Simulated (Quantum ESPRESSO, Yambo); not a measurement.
An input for Yambo 5.3.0 (PbO2 (1T monolayer)):

```
HF_and_locXC
gw0
dyson
cohsex
em1s
rim_cut
rim_w
RandQpts= 3000000
RandGvec= 100 RL
CUTGeo= "slab z"
RandGvecW= 9 RL
EXXRLvcs= 72 Ry
VXCRLvcs= 288 Ry
Chimod= "HARTREE"
% BndsRnXs
 1 | 65 |
%
NGsBlkXs= 6.5 Ry
% LongDrXs
 1 | 1 | 0 |
%
% GbndRnge
 1 | 65 |
%
DysSolver= "n"
ExtendOut
% QPkrange
 11 | 11 | 12 | 15 |
 1 | 1 | 12 | 15 |
%
```

```sh
OMP_NUM_THREADS=1 mpirun -n 4 yambo -F gw4.in -J gw4 -C gw4 > gw4.log
```

The stored states that it reads are on a 9×9×1 mesh. The cell holds 3 atoms: 1 Pb and 2 O. Its edges and angles: a = 3.418 Å, b = 3.418 Å, c = 14.000 Å, α = 90.0°, β = 90.0°, γ = 120.0°. Vacuum lies along c.

How long will it take on 4 MPI ranks of Arm Neoverse V2, shared host, and how much memory?

It took 2 min; on shared hardware allow 61 s to 4.1 min. Peak host memory was 2.6 GiB.

The screening grows as filled bands × empty bands × pairs of k points, times the square of the screening basis for the matrix.

[Paths, hosts, dates, memory and timing lines, banners, echoed tables and standing remarks are left out of the program output.]

[Logs are printed without paths, hosts, clocks, repeated set-up lines and the standing remarks that a program may print on its own settings, such as how far it seeks lower states.]

[Runs of the session that timed out or met a known fault of the program may be left out.]

[Hosts, paths, dates, database ids (printed as entryN), source tags and the programs' standing remarks are cut or masked in the printed files.]

[This study's Quantum ESPRESSO runs used version 7.5.]
